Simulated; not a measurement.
# Ti2NO2 MXene monolayer in a perpendicular field

Wanted: the out-of-plane response of the Ti2NO2 MXene monolayer. A positive field points along +c.

Program: an electronic-structure code. Level of theory: plane-wave DFT, PBE-D3(BJ), built-in PAW. Results are calculated unless marked as measured.

## Step 1: The starting structure

The cell holds 5 atoms: 2 O, 2 Ti and 1 N. Cell: a = 3.029 Å, b = 3.029 Å, c = 40.416 Å, α = 90.0°, β = 90.0°, γ = 120.0°. Vacuum lies along c.

## Step 2: Relaxing the slab

The starting cell is a guess, so the in-plane lattice and the atoms are relaxed first, with the slab cut off from its images along the normal.

input.yaml

```yaml
crystal:
  lattice:
    - [3.02874, 0.0, 0.0]
    - [-1.51437, 2.6229657815, 0.0]
    - [0.0, 0.0, 40.4158413354]
  atoms:
    - { symbol: O, position: [0.3333333333, 0.6666666667, 0.4416585035] }
    - { symbol: Ti, position: [0.6666666667, 0.3333333333, 0.4704308986], spin: 1.0 }
    - { symbol: "N", position: [0.0, 0.0, 0.5] }
    - { symbol: Ti, position: [0.3333333333, 0.6666666667, 0.5295691014], spin: 1.0 }
    - { symbol: O, position: [0.6666666667, 0.3333333333, 0.5583414965] }
  periodic: [true, true, false]
magnetization:
  spin_polarized: true
kpoints:
  mp_grid: { grid: [12, 12, 1] }
hamiltonian:
  xc: pbe
  dispersion: d3bj
scf:
  occupations: { method: fermi_dirac, width: 0.05 }
  convergence: { dr2_threshold: 1.0e-09 }
relax:
  f_tol: 0.004
  max_steps: 90
  cell: {}
output:
  write_potential: true
  write_density: true
  volumetric_format: npy
```

Launch:

```sh
$ dft run input.yaml --threads 2 --pin off --max-ram 3072MiB --backend cpu --events-out ev --progress --plain --runs-dir out
```

Numbers of over 12 decimals in the logs are rounded to 6 here.

The log of the run:

```text
Warning: relax.cell: scf.convergence.dr2_threshold = 1e-9 eV is looser than the 2.3088717565e-10 eV advised for a relaxation that steers and ends on the stress (1e-10 eV for each atom of the cell: 5, times the square of relax.cell.stress_2d_tol = 0.05 N/m over 14.7 Å (the atoms' height at the walk's start and 5 Å past either face), 3.398e-2 GPa, over a crystal's default 0.05). What an SCF threshold leaves in a stress goes as its square root, and in the free energy as the threshold itself, and one threshold admits the most on a small cell: [figures from the program's tests cut] Set scf.convergence.dr2_threshold to 2.3088717565e-10 eV or tighter. [rest of the remark cut]
Engine: dft, aarch64-unknown-linux-gnu
Pseudopotentials: kind: paw
Pseudopotential: O, paw, valence charge 6, recommended cutoff 420 eV (normal), O.paw
Pseudopotential: Ti, paw, valence charge 12, recommended cutoff 420 eV (normal), Ti.paw
Pseudopotential: N, paw, valence charge 5, recommended cutoff 420 eV (normal), N.paw
Functional definition: PBE
  parameter kappa = 0.804
  parameter beta = 0.066725
  exchange = pbe_x(kappa = kappa, mu = beta*pi^2/3)
  correlation = pbe_c(beta = beta)
Crystal: 5 atoms, lattice volume = 321.075 Å³
Basis set: ecut = 420 eV, 6207 PW (Γ), exchange–correlation on 48×48×576 points (8 copies of the dense FFT grid, shifted against one another)
Bands: 27, of which v1, the nominal top of the filled ones, is band 21 counted from 1 (20 counted from 0)
Symmetry: 12 space group operations
Space group: P-3m1 (ITA 164), of the structure as read, at distance tolerance 6.8e-5 Å
Magnetic group: BNS 164.85 (UNI 1315), of the structure as read, at distance tolerance 6.8e-5 Å
k-points: 19 of 144
Non-local potential: O, projectors of the file, l = 0: 2, l = 1: 2, l = 2: 1
Non-local potential: Ti, projectors of the file, l = 0: 3, l = 1: 2, l = 2: 3, l = 3: 1
Non-local potential: N, projectors of the file, l = 0: 2, l = 1: 2, l = 2: 1
PAW form: soft (Blöchl's): semilocal exchange-correlation on the pseudo side does not see the compensation charge
PAW one-centre angular grid: O, 110 points (default); XC on 64 Gauss nodes
PAW one-centre angular grid: Ti, 590 points (default); XC on 64 Gauss nodes
PAW one-centre angular grid: N, 110 points (default); XC on 64 Gauss nodes
Initial density: superposition of atomic densities (neutral atoms: chi_scale 0, normalization atom)
Starting moments: Σ|m| = 2 μB on 2 of 5 sites
Initial wavefunctions: pseudopotential atomic-orbital guess
Functional: x = pbe(κ = 0.804, μ = 0.219515), c = pbe(β = 0.066725)
SCF iter   1: F=—  HF=-6531.296013 eV  |F-HF|=—  |Δ(HF+E_count)|=         —  Δρ=4.73e-2 (↑4.73e-2 ↓3.67e-2)  dr2=2.55e1  dr2_m=4.85e-1  M=0.646 μB ∫|m|=0.825 μB  β_m=0.30  ethr=3.10e-3  ⟨swp⟩=13.7  Hψ=7073  notcnv=0
Mixer restart at iter 1: flushing history
preconditioner: auto → LDOS  [metal: Δε(μ)=0.009 eV  Ē_g=10.889 eV  σ=0.050 eV  W_gap=0.04  n_scr=24 (ndim 8)  ℏωp=10.4 eV  f_vac=0.800  D(μ)=1.71/eV (n_scr^D=12)]
spin=Collinear: LDOS preconditioning applied to the charge; magnetization (m = ρ↑ − ρ↓) channel mixes plain (no charge-response kernel on spin).
SCF iter   2: F=—  HF=-6526.676621 eV  |F-HF|=—  |Δ(HF+E_count)|=    4.62e0  Δρ=2.40e-2 (↑2.40e-2 ↓1.62e-2)  dr2=6.02e0  dr2_m=2.28e-1  M=0.590 μB ∫|m|=0.805 μB  β_m=0.42  ethr=3.10e-3  ⟨swp⟩=5.6  Hψ=3384  notcnv=0  defer=37
SCF iter   3: F=—  HF=-6525.452485 eV  |F-HF|=—  |Δ(HF+E_count)|=    1.22e0  Δρ=6.82e-3 (↑6.82e-3 ↓6.72e-3)  dr2=1.32e-1  dr2_m=5.22e-2  M=0.468 μB ∫|m|=0.667 μB  β_m=0.52  ethr=3.10e-3  ⟨swp⟩=4.9  Hψ=3002  notcnv=0  defer=36
SCF iter   4: F=—  HF=-6525.609464 eV  |F-HF|=—  |Δ(HF+E_count)|=         —  Δρ=5.89e-3 (↑5.89e-3 ↓4.32e-3)  dr2=3.62e-2  dr2_m=6.72e-2  M=0.151 μB ∫|m|=0.267 μB  β_m=0.52  ethr=3.23e-4  ⟨swp⟩=4.9  Hψ=2592  notcnv=0  defer=25
SCF iter   5: F=—  HF=-6525.603049 eV  |F-HF|=—  |Δ(HF+E_count)|=   6.42e-3  Δρ=2.62e-3 (↑2.62e-3 ↓2.40e-3)  dr2=3.56e-3  dr2_m=1.77e-2  M=0.101 μB ∫|m|=0.179 μB  β_m=0.76  ethr=8.83e-5  ⟨swp⟩=3.2  Hψ=2061  notcnv=0  defer=25
SCF iter   6: F=—  HF=-6525.605103 eV  |F-HF|=—  |Δ(HF+E_count)|=   2.05e-3  Δρ=8.56e-4 (↑3.13e-4 ↓8.56e-4)  dr2=2.41e-3  dr2_m=7.34e-4  M=0.029 μB ∫|m|=0.054 μB  β_m=0.75  ethr=8.67e-6  ⟨swp⟩=3.3  Hψ=2616  notcnv=0  defer=25
SCF iter   7: F=—  HF=-6525.604900 eV  |F-HF|=—  |Δ(HF+E_count)|=   2.03e-4  Δρ=1.86e-4 (↑1.86e-4 ↓1.70e-4)  dr2=6.03e-5  dr2_m=7.94e-5  M=0.010 μB ∫|m|=0.019 μB  β_m=0.86  ethr=5.87e-6  ⟨swp⟩=3.7  Hψ=2468  notcnv=0  defer=25
SCF iter   8: F=—  HF=-6525.604979 eV  |F-HF|=—  |Δ(HF+E_count)|=   7.87e-5  Δρ=3.90e-5 (↑3.55e-5 ↓3.90e-5)  dr2=5.95e-6  dr2_m=1.33e-6  M=0.001 μB ∫|m|=0.002 μB  β_m=0.83  ethr=1.47e-7  ⟨swp⟩=4.1  Hψ=2711  notcnv=0  defer=25
SCF iter   9: F=—  HF=-6525.604986 eV  |F-HF|=—  |Δ(HF+E_count)|=   7.49e-6  Δρ=1.24e-5 (↑1.24e-5 ↓8.50e-6)  dr2=8.99e-7  dr2_m=1.52e-7  M=-0.000 μB ∫|m|=0.000 μB  β_m=0.89  ethr=1.45e-8  ⟨swp⟩=3.5  Hψ=2354  notcnv=0  defer=25
SCF iter  10: F=—  HF=-6525.604987 eV  |F-HF|=—  |Δ(HF+E_count)|=   1.32e-6  Δρ=4.30e-6 (↑2.92e-6 ↓4.30e-6)  dr2=4.35e-8  dr2_m=2.50e-8  M=0.000 μB ∫|m|=0.000 μB  β_m=0.86  ethr=2.19e-9  ⟨swp⟩=3.4  Hψ=2114  notcnv=0  defer=25
SCF iter  11: F=—  HF=-6525.604987 eV  |F-HF|=—  |Δ(HF+E_count)|=   9.50e-8  Δρ=1.32e-6 (↑9.68e-7 ↓1.32e-6)  dr2=6.17e-9  dr2_m=2.87e-9  M=0.000 μB ∫|m|=0.000 μB  β_m=0.85  ethr=1.06e-10  ⟨swp⟩=3.2  Hψ=2221  notcnv=0  defer=25
SCF iter  12: F=—  HF=-6525.604987 eV  |F-HF|=—  |Δ(HF+E_count)|=   1.08e-8  Δρ=4.86e-7 (↑4.86e-7 ↓4.81e-7)  dr2=8.05e-10  dr2_m=4.91e-10  M=0.000 μB ∫|m|=0.000 μB  β_m=0.88  ethr=1.51e-11  ⟨swp⟩=3.4  Hψ=2301  notcnv=0  defer=25
SCF iter  13: F=—  HF=-6525.604987 eV  |F-HF|=—  |Δ(HF+E_count)|=  9.04e-10  Δρ=1.51e-7 (↑1.41e-7 ↓1.51e-7)  dr2=7.15e-11  dr2_m=4.14e-11  M=0.000 μB ∫|m|=0.000 μB  β_m=0.83  ethr=1.96e-12  ⟨swp⟩=3.2  Hψ=2253  notcnv=0  defer=25
SCF iter  14: F=-6525.604987 eV  HF=-6525.604987 eV  |F-HF|=8.91e-11  |Δ(HF+E_count)|=  2.56e-10  Δρ=3.89e-8 (↑3.89e-8 ↓3.29e-8)  dr2=2.71e-12  dr2_m=3.23e-12  M=0.000 μB ∫|m|=0.000 μB  ethr=1.00e-12  ⟨swp⟩=7.9  Hψ=7057  notcnv=0
WARN: the starting moments were not kept: the SCF closed with an absolute magnetisation of 3.2e-6 μB, where they sum to 2 μB in size (2 sites). That is at most 0.1 of that sum. Measured as dr2_m measures the in/out step, that magnetisation stands 2.2e-12 eV from none, at or under the dr2_threshold of 1.0e-9 eV: it is no larger than a step whose dr2_m would equal this threshold. The system may hold no moment; this SCF [...]
[...]
relax step   5: F+E_penalty+E_count = -6526.46842264 eV  Δ(F+E_penalty+E_count) = -5.890e-5 eV  max|allowed force component| = 3.001e-3 eV/Å  Δτ_max = 0.0006 Å  P = -0.011 N/m  Ω = 310.634 Å³  energy of the carried Pulay correction = +7.014e-3 eV  fix = [c, alpha, beta]  reactions: c -0.000 N/m  (6 SCF iters, accepted)
[...]
relax step   6: F+E_penalty+E_count = -6526.46302035 eV  Δ(F+E_penalty+E_count) = +5.402e-3 eV  max|allowed force component| = 3.401e-3 eV/Å  Δτ_max = 0.0000 Å  P = -0.179 N/m  Ω = 310.634 Å³  fix = [c, alpha, beta]  reactions: c -0.000 N/m  stress off target by 1.79e-1 N/m on what of the cell is left free  SCF on the basis re-selected at this cell (its energy is not comparable with the rows above)  (6 SCF iters)
[...]
relax step   7: F+E_penalty+E_count = -6526.46327455 eV  Δ(F+E_penalty+E_count) = -2.542e-4 eV  max|allowed force component| = 1.587e-3 eV/Å  Δτ_max = 0.0010 Å  P = +0.003 N/m  Ω = 310.307 Å³  energy of the carried Pulay correction = +2.113e-4 eV  fix = [c, alpha, beta]  reactions: c +0.000 N/m  (7 SCF iters, accepted)
iter 1 solved again at ethr=3.11e-7 eV; its pass at ethr=3.10e-3 eV (dr2=1.28e-4 eV) is discarded
SCF iter   1: F=—  HF=-6526.462941 eV  |F-HF|=—  |Δ(HF+E_count)|=         —  Δρ=1.89e-6 (↑1.89e-6 ↓1.85e-6)  dr2=1.14e-8  dr2_m=3.15e-11  M=0.000 μB ∫|m|=0.000 μB  β_m=0.65  ethr=3.11e-7  ⟨swp⟩=6.9  Hψ=12266  notcnv=0
eigensolver tolerance schedule: the retry pair's looser diagonalisation over-reported the residual by 11168.02 of it (diagonalisation noise at an unbounded share of the residual, at the tolerance the schedule requests for it); recorded, not acted on — ethr = c·dr2/N_el stays at c = 1.0e-1
preconditioner: auto → LDOS  [metal: Δε(μ)=0.048 eV  Ē_g=9.427 eV  σ=0.050 eV  W_gap=0.24  n_scr=22 (ndim 8)  ℏωp=10.5 eV  f_vac=0.816  D(μ)=2.99/eV (n_scr^D=16)]
spin=Collinear: LDOS preconditioning applied to the charge; magnetization (m = ρ↑ − ρ↓) channel mixes plain (no charge-response kernel on spin).
SCF iter   2: F=—  HF=-6526.463054 eV  |F-HF|=—  |Δ(HF+E_count)|=   1.13e-4  Δρ=9.32e-7 (↑8.81e-7 ↓9.32e-7)  dr2=5.73e-9  dr2_m=1.53e-11  M=0.000 μB ∫|m|=0.000 μB  β_m=0.44  ethr=2.79e-11  ⟨swp⟩=6.4  Hψ=4268  notcnv=0
SCF iter   3: F=—  HF=-6526.463054 eV  |F-HF|=—  |Δ(HF+E_count)|=   2.10e-9  Δρ=5.64e-7 (↑5.38e-7 ↓5.64e-7)  dr2=1.08e-9  dr2_m=1.28e-11  M=0.000 μB ∫|m|=0.000 μB  β_m=0.72  ethr=1.40e-11  ⟨swp⟩=2.9  Hψ=1749  notcnv=0
SCF iter   4: F=-6526.463054 eV  HF=-6526.463054 eV  |F-HF|=5.07e-10  |Δ(HF+E_count)|=  9.19e-10  Δρ=1.30e-7 (↑1.30e-7 ↓1.16e-7)  dr2=1.63e-10  dr2_m=1.05e-12  M=0.000 μB ∫|m|=0.000 μB  ethr=2.44e-12  ⟨swp⟩=13.6  Hψ=8979  notcnv=0
the starting moments were not kept: the SCF closed with an absolute magnetisation of 5.5e-6 μB, where they sum to 2 μB in size (2 sites). That is at most 0.1 of that sum. Measured as dr2_m measures the in/out step, that magnetisation stands 6.3e-12 eV from none, at or under the dr2_threshold of 1.0e-9 eV: it is no larger than a step whose dr2_m would equal this threshold.
SCF 8 converged in 4 iterations: F = -6526.463054 eV  dr2 = 1.63e-10
relax step   8: F+E_penalty+E_count = -6526.46305442 eV  Δ(F+E_penalty+E_count) = +2.201e-4 eV  max|allowed force component| = 1.622e-3 eV/Å  Δτ_max = 0.0000 Å  P = -0.000 N/m  Ω = 310.307 Å³  fix = [c, alpha, beta]  reactions: c -0.000 N/m  stress off target by 4.04e-4 N/m on what of the cell is left free  SCF on the basis re-selected at this cell (its energy is not comparable with the rows above)  (4 SCF iters)
basis re-selected at this cell: Δ(F+E_penalty+E_count) = +2.201e-4 eV, ΔP = -0.003 N/m vs the last step (what re-selecting the basis moved, of the pressure what is left beyond the Pulay correction that the steps carried, after the strain that the cell walked since its last selection, with what the two solves' SCF thresholds leave and, on support functions, any second-order correction that the steps lacked; it is no m [...]
WARN: The output density's exchange-correlation potential varies sharply where the density is thin. Do not read a vacuum level from v_tot or v_xc, or from such a field of the output density. On a cell that repeats whose density bears no net charge and no dipole along the vacuum's axis use v_es (v_loc + v_h of the components); under efield.dipole_correction with no amplitude use v_es + v_field, which holds any externa [...]
SCF converged after 4 iterations
Magnetization: 0.0000 μB (20.5000 up, 20.5000 down)
Absolute magnetization: 0.0000 μB (∫|ρ↑−ρ↓|, with the PAW one-centre terms)
Spin contamination: 0.0000 ħ² per cell (⟨S²⟩ above its minimum at these occupations)
Per-site moments (μB) at R_I (Å): [(7.623817116172963e-8, 0.810287), (1.5390467707246753e-6, 0.810287), (-3.6944314845370773e-7, 0.879586), (1.5390467707378407e-6, 0.810287), (7.623817117241413e-8, 0.810287)]
Free energy (F): -6526.463054 eV
Harris-Foulkes:  -6526.463054 eV  (|F-HF|=5.07e-10)
Internal energy: -6526.438174 eV  (E = F + TS)
E sigma→0 (E₀):  -6526.450614 eV
Entropy (-TS):   -0.024881 eV (-4.976 meV/atom)
Fermi energy:    -5.772566 eV
--- Per-component energies (eV) ---
  E_band       = -1077.293517
  E_kinetic    = 1029.561446
  E_local      = -165976.634953  (includes V_loc(G=0)·N_el)
  E_nonlocal   = 150.394260
  E_hartree    = 82329.690820
  E_xc         = -406.003908
  E_vxc        = -513.205641  (∫ρ·V_xc dr)
  E_paw        = -2535.118740  (= ΣΔE_a)
  E_vpaw       = -426.797252  (= ΣTr[D̂ρ^β])
  E_aug_tail   = 0.005281  (compensation charges beyond the density's cutoff)
  E_ewald      = 78882.870850
  E_disp       = -1.203230  (pairwise vdW)
  E_smearing   = -0.024881  (= −TS)
  E_closure    = 0.000000  (closes the sum)
  Σ components = -6526.463054   (vs F -6526.463054, Δ=0.00e0)
--- Forces (eV/Å), atoms counted from 1 ---
  atom   1  O     -0.00000000     0.00000000     0.00103064
  atom   2  Ti    -0.00000000     0.00000000    -0.00162184
  atom   3  N     -0.00000000    -0.00000000     0.00000000
  atom   4  Ti    -0.00000000    -0.00000000     0.00162184
  atom   5  O     -0.00000000    -0.00000000    -0.00103064
  max |Σ_I F_I| component: 4.63e-17 eV/Å
--- 2D stress c σ (N/m, compression-positive) ---
       -0.000404      -0.000000      -0.000000
       -0.000000      -0.000404      -0.000000
       -0.000000      -0.000000      -0.000000
  P = ½ c Tr σ = -0.0004 N/m
--- Band table (eV; the first three rows and the last of 38) ---
  k-point 0 ↑: bands = [... 17 lower, -8.5771, -8.0508, -8.0508, -5.7419, -5.7419, -4.9910, -4.7973, -4.7973, ... 2 higher]
  k-point 1 ↑: bands = [... 17 lower, -8.5775, -8.3936, -8.2932, -5.6560, -5.4862, -5.1404, -4.7789, -4.5245, ... 2 higher]
  k-point 2 ↑: bands = [... 17 lower, -9.6118, -8.7521, -8.2970, -5.8123, -5.1002, -4.9045, -4.5764, -4.2424, ... 2 higher]
  k-point 18 ↓: bands = [... 17 lower, -10.1783, -9.5860, -9.5860, -5.1816, -4.7646, -4.7646, -3.9597, -3.8309, ... 2 higher]
  the weakly bound empty levels are not read free of the cell's end (no_gap_told)
--- Relaxed structure (6 steps of the walk, 6 accepted, 2 SCFs on fresh bases) ---
  F+E_penalty+E_count = -6526.46305442 eV   max|allowed force component| = 1.622e-3 eV/Å   (the final SCF, on the basis selected at the relaxed cell)
  cell:  # Å, volume = 310.3069 Å³
    - [2.977519, 0, 0]
    - [-1.488760, 2.578607, 0]
    - [0, 0, 40.4158413354]
  atoms:
    - { symbol: O, position: [0.333333, 0.666667, 0.445267] }
    - { symbol: Ti, position: [0.666667, 0.333333, 0.468785] }
    - { symbol: N, position: [0, 0, 0.5] }
    - { symbol: Ti, position: [0.333333, 0.666667, 0.531215] }
    - { symbol: O, position: [0.666667, 0.333333, 0.554733] }
```

Elapsed: 1.9 min, on 2 threads of Arm Neoverse V2, shared host; peak memory 0.75 GiB.

The steps of the relaxation:

| step | energy less that of the first step (eV) | largest force component (eV/Å) | volume (Å³) |
| --- | --- | --- | --- |
| 1 | 0.0000 | 3.7560 | 321.07 |
| 2 | -0.8221 | 0.7035 | 315.22 |
| 3 | -0.8610 | 0.2657 | 308.93 |
| 4 | -0.8634 | 0.0105 | 310.71 |
| 5 | -0.8634 | 0.0030 | 310.63 |
| 6* | -0.8580 | 0.0034 | 310.63 |
| 7 | -0.8583 | 0.0016 | 310.31 |
| 8* | -0.8581 | 0.0016 | 310.31 |

Relaxation steps marked * repeat the geometry before them on a plane-wave basis chosen anew for their cell, so energy and pressure can jump there.

Forces are held to the 12 operations that the run works with; a distortion that breaks them can't arise in this run.

| cell as run | before | after | change |
| --- | --- | --- | --- |
| a (Å) | 3.029 | 2.978 | -1.7 % |
| b (Å) | 3.029 | 2.978 | -1.7 % |

The atoms that moved most (Å, along periodic axes as changes of fractional coordinates times the final cell, across vacuum about the mean position):

| atom | dx | dy | dz | length |
| --- | --- | --- | --- | --- |
| O5 | 0.000 | 0.000 | -0.146 | 0.146 |
| O1 | 0.000 | 0.000 | 0.146 | 0.146 |
| Ti2 | 0.000 | 0.000 | -0.067 | 0.067 |
| Ti4 | 0.000 | 0.000 | 0.067 | 0.067 |

The relaxed structure:

```xyz
5
Lattice="2.9775 0.0000 0.0000 -1.4888 2.5786 0.0000 0.0000 0.0000 40.4158" Properties=species:S:1:pos:R:3
O     0.0000    1.7191   17.9959
Ti    1.4888    0.8595   18.9463
N     0.0000    0.0000   20.2079
Ti    0.0000    1.7191   21.4695
O     1.4888    0.8595   22.4200
```

This step gave:

```
energy at zero smearing : -6526.4506 eV
```

The lattice constant a goes from 3.029 to 2.978 Å.

(Part 1 of 2 ends here.)

[Logs are printed without paths, hosts, clocks, repeated set-up lines and the standing remarks that a program may print on its own settings, such as how far it seeks lower states.]

[Hosts, paths, dates, database ids (printed as entryN), source tags and the programs' standing remarks are cut or masked in the printed files.]

[Maps of the electrostatic potential energy from the program leave out the sawtooth potential of an applied field or a dipole correction, so their vacuum need not be flat; planar profiles and work functions include it.]
